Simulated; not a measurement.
Computed results, one entry a study.

**Structural relaxation of generalised stacking fault on (110) of a KCl-RbCl solid solution (80 atoms)**

The cell holds 80 atoms: 13 Rb, 40 Cl and 27 K. Its edges and angles: a = 7.339 Å, b = 10.379 Å, c = 26.056 Å, α = 90.0°, β = 88.7°, γ = 90.0°. It derives from KCl and RbCl. CsCl-type KCl (a = 3.6697 A), cell with z along [110], 2 x 2 x 5 periods; the third cell vector is tilted by 0.167 of [001] and lengthened by 0.1 A, so the cell holds one fault; displaced by a Gaussian of 0.01 A; 13 of 40 K sites given to Rb at random (lattice constant by Vegard's rule between KCl and RbCl); then relaxed. The structure's axis is c.

| Item | Value |
| --- | --- |
| method | Kohn-Sham DFT, PBE, PAW (set soft_2), plane waves |
| program | unnamed code |
| settings of one run | cutoff 420 eV, 2×1×1 k-mesh, Gaussian occupations, smearing width 0.025 eV |
| cost | 4 runs, 2.6 min in all on 8 threads of Arm Neoverse V2, shared host (the runs of this entry) |
| notes | The host structure and its lattice constant were typed by rule, without a check against the phase diagram. |
| energy change in the relaxation | -7.511 meV/atom |
| r.m.s. displacement | 0.19 Å |
| largest displacement | 0.329 Å |
| free energy per atom | -1591.5256 eV/atom |
| density | 3 g/cm³ |
| pressure | 4.777 GPa |
| r.m.s. force component | 0.00973 eV/Å |
| spacing of highest filled and lowest empty level | 5.577 eV |
| wall time of the 3 DFT runs | 2.6 min |

Relaxation lowers the energy by 7.51 meV/atom and moves atoms by 0.19 Å r.m.s.; the r.m.s. force component goes from 0.11 to 0.0097 eV/Å, the pressure goes from 5.0 to 4.8 GPa. By the final cutoffs 0 of 314 bonded pairs parted and 6 joined. Afterwards all atoms of each element have one and the same coordination, so bonds have reconnected across the defect, which no longer shows in the counts. Layers on the two sides of the fault moved in opposite directions along the plane, so much of the imposed slip has spread into a shear of the crystal. From the first step to the last the energy fell by 0.601 eV, and the largest move was 0.33 Å (Cl6, with 2 other atoms within 2 % of it).

[Hosts, paths, dates, database ids (printed as entryN), source tags and the programs' standing remarks are cut or masked in the printed files.]
